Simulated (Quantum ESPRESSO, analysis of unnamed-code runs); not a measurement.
## KBr (Fm-3m):O_Br (−1), modes by finite differences (Quantum ESPRESSO)

Aim: the highest vibrational modes at O_Br in KBr (Fm-3m), charge −1, from forces under small displacements. Model: a cell of 64 host atoms with 1 Br taken out and 1 O put in.

Program: Quantum ESPRESSO 7.5. Level of theory: Quantum ESPRESSO plane-wave DFT, PBE, GBRV 1.5 PBE potentials; relaxation and finite-displacement force constants of a defect supercell. Results are calculated unless marked as measured.

### 1. The starting structure

The cell holds 64 atoms: 32 K, 31 Br and 1 O. Its edges and angles: a = 13.343 Å, b = 13.343 Å, c = 13.343 Å, α = 90.0°, β = 90.0°, γ = 90.0°. It derives from KBr. Nearest the centre at fractional (0.250, 0.500, 0.500): O31 at 0.02 Å, K57 at 3.31 Å, K19 at 3.31 Å, K27 at 3.32 Å, K25 at 3.33 Å, K28 at 3.34 Å, K12 at 3.35 Å, Br32 at 4.70 Å. The cell carries charge −1.

The host's cell was relaxed beforehand at this level; the supercell's shortest repeat is 13.3 Å, and it is sampled at the zone centre.

### 2. Relaxation

Harmonic modes want a structure without forces; the start is slightly displaced and has no symmetry.

The input, pw.in:

```
&CONTROL
  calculation = 'relax'
  prefix = 'pwscf'
  outdir = './tmp'
  pseudo_dir = './pseudo'
  tprnfor = .true.
  disk_io = 'low'
  nstep = 90
  forc_conv_thr = 0.00047
  etot_conv_thr = 0.0001
/
&SYSTEM
  ibrav = 0
  nat = 64
  ntyp = 3
  ecutwfc = 45
  ecutrho = 360
  nbnd = 264
  occupations = 'smearing'
  smearing = 'fd'
  degauss = 0.00073499
  tot_charge = -1
  nosym = .true.
/
&ELECTRONS
  conv_thr = 6d-08
  electron_maxstep = 100
  mixing_beta = 0.5
/
&IONS
  ion_dynamics = 'bfgs'
/
ATOMIC_SPECIES
K     39.0983 k_pbe_v1.4.uspp.F.UPF
Br    79.9040 br_pbe_v1.4.uspp.F.UPF
O     15.9990 o_pbe_v1.2.uspp.F.UPF
CELL_PARAMETERS angstrom
  13.3431737519    0.0000000000    0.0000000000
   0.0000000000   13.3431737519    0.0000000000
   0.0000000000    0.0000000000   13.3431737519
ATOMIC_POSITIONS crystal
K     -0.0009015075   -0.0014888051   -0.0002792008
K      0.0004726521    0.2512771098    0.2501233287
K      0.2493787303   -0.0008822268    0.2508417178
K      0.2518377746    0.2503066386   -0.0013864715
Br    -0.0010772533    0.0017986940    0.2502280744
Br    -0.0019472146    0.2499059112   -0.0013076641
Br     0.2492925730   -0.0005486017   -0.0008018857
Br     0.2506220917    0.2499290806    0.2493373789
K      0.0004605027    0.0009328987    0.4981529619
K     -0.0002886084    0.2488974729    0.7498053440
K      0.2485504737    0.0000232595    0.7499574100
K      0.2496578725    0.2488219521    0.4995546146
Br    -0.0012268396   -0.0015234855    0.7502526975
Br    -0.0012470983    0.2513156122    0.5008055666
Br     0.2477541138    0.0003059192    0.4987614829
Br     0.2500371619    0.2500490498    0.7477646662
K     -0.0002624067    0.4997124484    0.0010814525
K     -0.0013281474    0.7508296848    0.2487645674
K      0.2496275726    0.4990551650    0.2516286207
K      0.2506387683    0.7527336815    0.0007216233
Br     0.0009499158    0.5009450707    0.2493180653
Br    -0.0000787239    0.7515180671   -0.0004457906
Br     0.2502122428    0.4999761412    0.0006848631
Br     0.2495897804    0.7498287193    0.2502724780
K      0.0001158156    0.4990276233    0.5010070127
K     -0.0014597140    0.7486497415    0.7485582608
K      0.2510870415    0.4995946148    0.7489083897
K      0.2487229185    0.7504734231    0.4988141794
Br    -0.0014300326    0.5006902328    0.7486546967
Br    -0.0003624754    0.7499923989    0.4994993672
O      0.2499391892    0.5015050094    0.4994189229
Br     0.2485843243    0.7479351850    0.7497698080
K      0.4996040031    0.0002980073   -0.0005218900
K      0.4994619288    0.2491891182    0.2494157015
K      0.7501801221   -0.0004275812    0.2501129138
K      0.7521372582    0.2505386104   -0.0017717934
Br     0.5019487825    0.0003909981    0.2489416911
Br     0.5010196775    0.2500198479   -0.0006916104
Br     0.7492878281   -0.0011167865    0.0000540939
Br     0.7512015320    0.2496345861    0.2504730780
K      0.5021085456   -0.0013654067    0.5002894990
K      0.4996555127    0.2488092157    0.7488467730
K      0.7499828169    0.0004877364    0.7494024025
K      0.7500611442    0.2508118855    0.5003333854
Br     0.5009765333    0.0005186873    0.7505486015
Br     0.5020534478    0.2507005513    0.5001455476
Br     0.7507980978   -0.0010332516    0.4996203623
Br     0.7508917153    0.2507091117    0.7517406223
K      0.5000117735    0.4983560945    0.0021890372
K      0.5012285977    0.7488097988    0.2515466601
K      0.7500364263    0.4979608351    0.2495274506
K      0.7494279054    0.7517883843   -0.0008904201
Br     0.4997148909    0.4996888737    0.2495739701
Br     0.4989724251    0.7502462910    0.0012105118
Br     0.7507014572    0.4989573330   -0.0012925888
Br     0.7501337465    0.7492056835    0.2492915865
K      0.4981117372    0.5021926848    0.5010304361
K      0.4989051623    0.7510209830    0.7515091842
K      0.7473137350    0.4993828926    0.7495638520
K      0.7507287484    0.7498634522    0.4997409559
Br     0.4999343806    0.5020834538    0.7524281860
Br     0.4994100057    0.7489587440    0.5030268884
Br     0.7488986002    0.4993553985    0.5000411238
Br     0.7505432511    0.7511568112    0.7504395250
K_POINTS gamma
```

On the command line:

```sh
$ OMP_NUM_THREADS=1 mpirun -n 4 pw.x -in pw.in > pw.out
```

Log:

```text
[shortened: banners, details of potentials and solvers, and blank lines are left out]
     gamma-point specific algorithms are used
     one sub-group per band group will be used
     scalapack distributed-memory algorithm (size of sub-group:  2*  2 procs)
     bravais-lattice index     =            0
     lattice parameter (alat)  =      25.2149  a.u.
     unit-cell volume          =   16031.4950 (a.u.)^3
     number of atoms/cell      =           64
     number of atomic types    =            3
     number of electrons       =       512.00
     number of Kohn-Sham states=          264
     kinetic-energy cutoff     =      45.0000  Ry
     charge density cutoff     =     360.0000  Ry
     scf convergence threshold =      6.0E-08
     mixing beta               =       0.5000
     number of iterations used =            8  plain     mixing
     energy convergence thresh.=      1.0E-04
     force convergence thresh. =      4.7E-04
     Exchange-correlation= SLA  PW   PBE  PBE
                           (   1   4   3   4   0   0   0)
     nstep                     =           90
     crystal axes: (cart. coord. in units of alat)
               a(1) = (   1.000000   0.000000   0.000000 )
               a(2) = (   0.000000   1.000000   0.000000 )
               a(3) = (   0.000000   0.000000   1.000000 )
     PseudoPot. # 1 for K  read from file:
     k_pbe_v1.4.uspp.F.UPF
     Pseudo is Ultrasoft + core correction, Zval =  9.0
[...]
PseudoPot. # 2 for Br read from file:
     br_pbe_v1.4.uspp.F.UPF
     Pseudo is Ultrasoft + core correction, Zval =  7.0
[...]
PseudoPot. # 3 for O  read from file:
     o_pbe_v1.2.uspp.F.UPF
     Pseudo is Ultrasoft + core correction, Zval =  6.0
[...]
atomic species   valence    mass     pseudopotential
     K                 9.00    39.09830     K ( 1.00)
     Br                7.00    79.90400     Br( 1.00)
     O                 6.00    15.99900     O ( 1.00)
     No symmetry found
     site n.     atom                  positions (alat units)
         1        K      tau(   1) = (  -0.0009015  -0.0014888  -0.0002792  )
         2        K      tau(   2) = (   0.0004727   0.2512771   0.2501233  )
         3        K      tau(   3) = (   0.2493787  -0.0008822   0.2508417  )
         4        K      tau(   4) = (   0.2518378   0.2503066  -0.0013865  )
[...]
number of k points=     1  Fermi-Dirac smearing, width (Ry)=  0.0007
                       cart. coord. in units 2pi/alat
        k(    1) = (   0.0000000   0.0000000   0.0000000), wk =   2.0000000
     Dense  grid:   924623 G-vectors     FFT dimensions: ( 160, 160, 160)
     Smooth grid:   326852 G-vectors     FFT dimensions: ( 108, 108, 108)
     starting charge     494.8900, renormalised to     512.0000
     Self-consistent Calculation
     iteration #  1     ecut=    45.00 Ry     beta= 0.50
     total energy              =   -3314.65069790 Ry
     estimated scf accuracy    <       4.12100802 Ry
     iteration #  2     ecut=    45.00 Ry     beta= 0.50
     total energy              =   -3312.88063169 Ry
     estimated scf accuracy    <      18.31506136 Ry
     iteration #  3     ecut=    45.00 Ry     beta= 0.50
     total energy              =   -3315.98915292 Ry
     estimated scf accuracy    <       1.37568159 Ry
[...]
[... 263 further cycles ...]
[...]
estimated scf accuracy    <       0.00000006 Ry
     iteration #  6     ecut=    45.00 Ry     beta= 0.50
     total energy              =   -3315.99884205 Ry
     estimated scf accuracy    <          3.5E-09 Ry
     iteration #  7     ecut=    45.00 Ry     beta= 0.50
     total energy              =   -3315.99884207 Ry
     estimated scf accuracy    <          6.7E-10 Ry
     iteration #  8     ecut=    45.00 Ry     beta= 0.50
     End of self-consistent calculation
          k = 0.0000 0.0000 0.0000 ( 40717 PWs)   bands (ev):
   -27.1624 -27.1610 -27.1606 -27.1605 -27.1600 -27.1597 -27.1555 -27.1554
   -27.1534 -27.1531 -27.1530 -27.1528 -27.1511 -27.1510 -27.0897 -27.0890
   -27.0888 -27.0880 -27.0879 -27.0878 -27.0876 -27.0873 -27.0868 -27.0864
   -27.0863 -27.0853 -26.6929 -26.6798 -26.6733 -26.6726 -26.6661 -26.6610
[...]
the Fermi energy is     4.7036 ev
!    total energy              =   -3315.99884207 Ry
     estimated scf accuracy    <          3.7E-11 Ry
     smearing contrib. (-TS)   =       0.00000000 Ry
     internal energy E=F+TS    =   -3315.99884207 Ry
     The total energy is F=E-TS. E is the sum of the following terms:
     one-electron contribution =   -1024.37731123 Ry
     hartree contribution      =     658.71216858 Ry
     xc contribution           =   -1110.37085056 Ry
     ewald contribution        =   -1839.96284886 Ry
     convergence has been achieved in   8 iterations
     Forces acting on atoms (cartesian axes, Ry/au):
     atom    1 type  1   force =     0.00016153   -0.00001141    0.00002011
     atom    2 type  1   force =     0.00001526   -0.00003866    0.00003794
     atom    3 type  1   force =    -0.00000512    0.00002787    0.00003869
     atom    4 type  1   force =    -0.00004531   -0.00006038    0.00010182
[...]
Total force =     0.001743     Total SCF correction =     0.000033
     Energy error            =      5.7E-05 Ry
     Gradient error          =      5.4E-04 Ry/Bohr
     number of scf cycles    =  21
     number of bfgs steps    =  20
     energy             old  =   -3315.9987850275 Ry
     energy             new  =   -3315.9988420721 Ry
     CASE: energy            _new < energy            _old
     new trust radius        =       0.0028700545 bohr
     new conv_thr            =       0.0000000006 Ry
ATOMIC_POSITIONS (crystal)
K                0.0007854856        0.0000872123       -0.0004050767
K                0.0013232145        0.2512822787        0.2506559961
K                0.2500251788       -0.0000248704        0.2547813147
K                0.2502894657        0.2553272346       -0.0005582460
[...]
Self-consistent Calculation
     iteration #  1     ecut=    45.00 Ry     beta= 0.50
     total energy              =   -3315.99884937 Ry
     estimated scf accuracy    <       0.00000246 Ry
     iteration #  2     ecut=    45.00 Ry     beta= 0.50
     total energy              =   -3315.99885024 Ry
     estimated scf accuracy    <       0.00000130 Ry
     iteration #  3     ecut=    45.00 Ry     beta= 0.50
     total energy              =   -3315.99885069 Ry
     estimated scf accuracy    <       0.00000042 Ry
     iteration #  4     ecut=    45.00 Ry     beta= 0.50
     total energy              =   -3315.99885080 Ry
     estimated scf accuracy    <       0.00000001 Ry
     iteration #  5     ecut=    45.00 Ry     beta= 0.50
     total energy              =   -3315.99885083 Ry
     estimated scf accuracy    <          5.9E-09 Ry
     iteration #  6     ecut=    45.00 Ry     beta= 0.50
     End of self-consistent calculation
          k = 0.0000 0.0000 0.0000 ( 40717 PWs)   bands (ev):
   -27.1622 -27.1609 -27.1604 -27.1603 -27.1598 -27.1594 -27.1556 -27.1555
   -27.1535 -27.1531 -27.1530 -27.1529 -27.1510 -27.1509 -27.0907 -27.0900
   -27.0897 -27.0890 -27.0889 -27.0888 -27.0885 -27.0883 -27.0878 -27.0874
   -27.0873 -27.0864 -26.6900 -26.6767 -26.6708 -26.6700 -26.6633 -26.6584
[...]
the Fermi energy is     4.7036 ev
!    total energy              =   -3315.99885083 Ry
     estimated scf accuracy    <          4.2E-10 Ry
     smearing contrib. (-TS)   =       0.00000000 Ry
     internal energy E=F+TS    =   -3315.99885083 Ry
     The total energy is F=E-TS. E is the sum of the following terms:
     one-electron contribution =   -1024.30744592 Ry
     hartree contribution      =     658.67869019 Ry
     xc contribution           =   -1110.37042631 Ry
     ewald contribution        =   -1839.99966880 Ry
     convergence has been achieved in   6 iterations
     Forces acting on atoms (cartesian axes, Ry/au):
     atom    1 type  1   force =     0.00014905   -0.00000560    0.00002370
     atom    2 type  1   force =     0.00001714   -0.00003078    0.00003671
     atom    3 type  1   force =     0.00000041    0.00002786   -0.00002989
     atom    4 type  1   force =    -0.00005529   -0.00013181    0.00010306
[...]
Total force =     0.001511     Total SCF correction =     0.000042
     Energy error            =      8.8E-06 Ry
     Gradient error          =      3.3E-04 Ry/Bohr
     bfgs converged in  22 scf cycles and  21 bfgs steps
     (criteria: energy <  1.0E-04 Ry, force <  4.7E-04 Ry/Bohr)
     End of BFGS Geometry Optimization
     Final energy             =   -3315.9988508349 Ry
Begin final coordinates
ATOMIC_POSITIONS (crystal)
K                0.0007854856        0.0000872123       -0.0004050767
K                0.0013232145        0.2512822787        0.2506559961
K                0.2500251788       -0.0000248704        0.2547813147
K                0.2502894657        0.2553272346       -0.0005582460
[...]
End final coordinates
   JOB DONE.
```

It took 65 min on 4 MPI ranks of Arm Neoverse V2, shared host; peak memory 5.5 GiB.

Relaxation path:

| step | energy less that of the first step (eV) |
| --- | --- |
| 0 | 0.0000 |
| 1 | -0.0873 |
| 2 | -0.1818 |
| 3 | -0.3198 |
| 4 | -0.5177 |
| 5 | -0.7864 |
| 6 | -1.1240 |
| 7 | -1.4752 |
| 8 | -1.6048 |
| 9 | -1.6277 |
| 10 | -1.6495 |
| 11 | -1.6771 |
| 12 | -1.7166 |
| 13 | -1.7672 |
| 14 | -1.8038 |
| 15 | -1.8095 |
| 16 | -1.8100 |
| 17 | -1.8106 |
| 18 | -1.8117 |
| 19 | -1.8131 |
| 20 | -1.8139 |
| 21 | -1.8140 |

The atoms that moved most (Å):

| atom | dx | dy | dz | length |
| --- | --- | --- | --- | --- |
| K12 | 0.004 | 0.618 | 0.001 | 0.618 |
| K28 | 0.013 | -0.613 | 0.018 | 0.613 |
| K25 | 0.606 | 0.014 | -0.015 | 0.606 |
| K27 | -0.023 | 0.003 | -0.597 | 0.598 |
| K19 | 0.004 | 0.013 | 0.593 | 0.593 |
| K57 | -0.592 | -0.030 | -0.006 | 0.593 |
| K20 | -0.012 | -0.105 | -0.010 | 0.107 |
| K41 | -0.097 | 0.019 | -0.003 | 0.099 |

From the first step to the last the energy fell by 1.814 eV, and the largest move was 0.62 Å (K12 and 2 other atoms alike).

### 3. Displaced atoms

Forces at +u and −u give one row of force constants by a central difference; the threshold is tighter, since small differences of forces are read.

7 atoms, the light atom and those nearest to it (K12, K19, K25, K27, K28, O31 and K57) are moved by ±0.015 Å along x, y and z, one at a time: 42 runs. The first:

The input, pw.in:

```
&CONTROL
  calculation = 'scf'
  prefix = 'pwscf'
  outdir = './tmp'
  pseudo_dir = './pseudo'
  tprnfor = .true.
  disk_io = 'low'
/
&SYSTEM
  ibrav = 0
  nat = 64
  ntyp = 3
  ecutwfc = 45
  ecutrho = 360
  nbnd = 264
  occupations = 'smearing'
  smearing = 'fd'
  degauss = 0.00073499
  tot_charge = -1
  nosym = .true.
/
&ELECTRONS
  conv_thr = 1d-09
  electron_maxstep = 100
  mixing_beta = 0.5
  startingpot = 'file'
  startingwfc = 'file'
/
ATOMIC_SPECIES
K     39.0983 k_pbe_v1.4.uspp.F.UPF
Br    79.9040 br_pbe_v1.4.uspp.F.UPF
O     15.9990 o_pbe_v1.2.uspp.F.UPF
CELL_PARAMETERS angstrom
  13.3431737519    0.0000000000    0.0000000000
   0.0000000000   13.3431737519    0.0000000000
   0.0000000000    0.0000000000   13.3431737519
ATOMIC_POSITIONS crystal
K      0.0007854856    0.0000872123   -0.0004050767
K      0.0013232145    0.2512822787    0.2506559961
[... 16 atom lines left out ...]
K      0.2499195139    0.5000140119    0.2960464312
[... 5 atom lines left out ...]
K      0.0455379155    0.5000939949    0.4998674262
[... 1 atom line left out ...]
K      0.2493772735    0.4998160353    0.7041569757
K      0.2496846445    0.7045647038    0.5001292726
[... 2 atom lines left out ...]
O      0.2498395800    0.4999919775    0.4998929708
[... 25 atom lines left out ...]
K      0.4537426919    0.4999813810    0.5005487161
[... 6 atom lines left out ...]
Br     0.7494120446    0.7512215988    0.7510804460
K_POINTS gamma
```

Log:

```text
[shortened: banners, details of potentials and solvers, and blank lines are left out]
[banner, memory and clock lines left out]
     gamma-point specific algorithms are used
     one sub-group per band group will be used
     bravais-lattice index     =            0
     lattice parameter (alat)  =      25.2149  a.u.
     unit-cell volume          =   16031.4950 (a.u.)^3
     number of atoms/cell      =           64
     number of atomic types    =            3
     number of electrons       =       512.00
     number of Kohn-Sham states=          264
     kinetic-energy cutoff     =      45.0000  Ry
     charge density cutoff     =     360.0000  Ry
     scf convergence threshold =      1.0E-09
     mixing beta               =       0.5000
     number of iterations used =            8  plain     mixing
     Exchange-correlation= SLA  PW   PBE  PBE
                           (   1   4   3   4   0   0   0)
     crystal axes: (cart. coord. in units of alat)
[...]
The initial density is read from file :
     ./tmp/pwscf.save/charge-density
     Self-consistent Calculation
     iteration #  1     ecut=    45.00 Ry     beta= 0.50
     total energy              =   -3315.99193547 Ry
     estimated scf accuracy    <       0.03088840 Ry
     iteration #  2     ecut=    45.00 Ry     beta= 0.50
[...]
total energy              =   -3315.99883905 Ry
     estimated scf accuracy    <          2.1E-09 Ry
     iteration # 11     ecut=    45.00 Ry     beta= 0.50
[...]
k = 0.0000 0.0000 0.0000 ( 40717 PWs)   bands (ev):
   -27.1621 -27.1609 -27.1603 -27.1603 -27.1598 -27.1594 -27.1551 -27.1550
[...]
the Fermi energy is     4.7036 ev
!    total energy              =   -3315.99883905 Ry
     estimated scf accuracy    <          8.0E-11 Ry
[...]
convergence has been achieved in  11 iterations
     Forces acting on atoms (cartesian axes, Ry/au):
     atom    1 type  1   force =     0.00014780   -0.00000606    0.00002352
[...]
Total force =     0.001793     Total SCF correction =     0.000026
```

The job ended after 2.6 min (4 MPI ranks; peak memory 5.6 GiB; 10 min of CPU time).

Force on O31 when it is itself moved (eV/Å):

| move | Fx | Fy | Fz |
| --- | --- | --- | --- |
| −x | 0.0359 | -0.0003 | 0.0061 |
| +x | -0.0474 | -0.0003 | 0.0061 |
| −y | -0.0057 | 0.0403 | 0.0061 |
| +y | -0.0057 | -0.0409 | 0.0061 |
| −z | -0.0057 | -0.0003 | 0.0479 |
| +z | -0.0057 | -0.0003 | -0.0357 |

The 42 runs took 1.6 h together.

### 4. The modes

The force constants among the moved atoms are symmetrised, corrected on the diagonal by the sum over all atoms, weighted by the masses and diagonalised.

Frequencies (cm⁻¹): 66, 68, 68, 80, 82, 85, 85, 86, 99, 100, 101, 114, 116, 117, 122, 122, 123, 135, 221, 224, 224.

The highest, neighbours within 1.3 cm⁻¹ together:

| mode (cm⁻¹) | modes | mostly on | share |
| --- | --- | --- | --- |
| 224 | 2 | O31 | 0.93 |
| 221 | 1 | O31 | 0.93 |
| 135 | 1 | 6 K atoms | 1.00 |
| 122 | 3 | 6 K atoms | 1.00 |
| 117 | 2 | 6 K atoms | 0.99 |
| 114 | 1 | 6 K atoms | 0.99 |

With one mass changed (modes that lie mostly on that atom and can be followed):

| atom | new mass (u) | mode (cm⁻¹) | with the new mass (cm⁻¹) | old over new |
| --- | --- | --- | --- | --- |
| O31 | 17.999 | 224 | 212 | 1.056 |
| O31 | 17.999 | 224 | 212 | 1.056 |
| O31 | 17.999 | 221 | 210 | 1.056 |

### 5. Summary of results

| Item | Value |
| --- | --- |
| atoms displaced | 7 |
| highest modes | 224 (2 modes), 221, 135, 122 (3 modes) cm⁻¹ |
| highest mode lies on | O31, share 0.93 |

In words: The highest mode lies at 224 cm⁻¹, with a share of 0.93 on O31. In the relaxed cell the nearest neighbours of O31 are K19 at 2.72 Å, K57 at 2.72 Å and K27 at 2.73 Å. A mass of 18.00 u on O31 moves the 224 cm⁻¹ mode to 212 cm⁻¹, a ratio of 1.056 against 1.061 for the atom alone on a fixed wall. The host's spectrum isn't part of this session; modes inside it are discrete here only because the other atoms are held. The runs told in this session's steps took 2.7 h of wall time together, on 4 MPI ranks. Limits: harmonic modes at zero temperature, one cell at the zone centre, and PBE's own bond lengths, which move frequencies by a few per cent; hydrogen in a bridge or a short hydrogen bond is strongly anharmonic, and modes on the outer displaced atoms depend on the cut.

[Logs are printed without paths, hosts, clocks, repeated set-up lines and the standing remarks that a program may print on its own settings, such as how far it seeks lower states.]

[Hosts, paths, dates, database ids (printed as entryN), source tags and the programs' standing remarks are cut or masked in the printed files.]
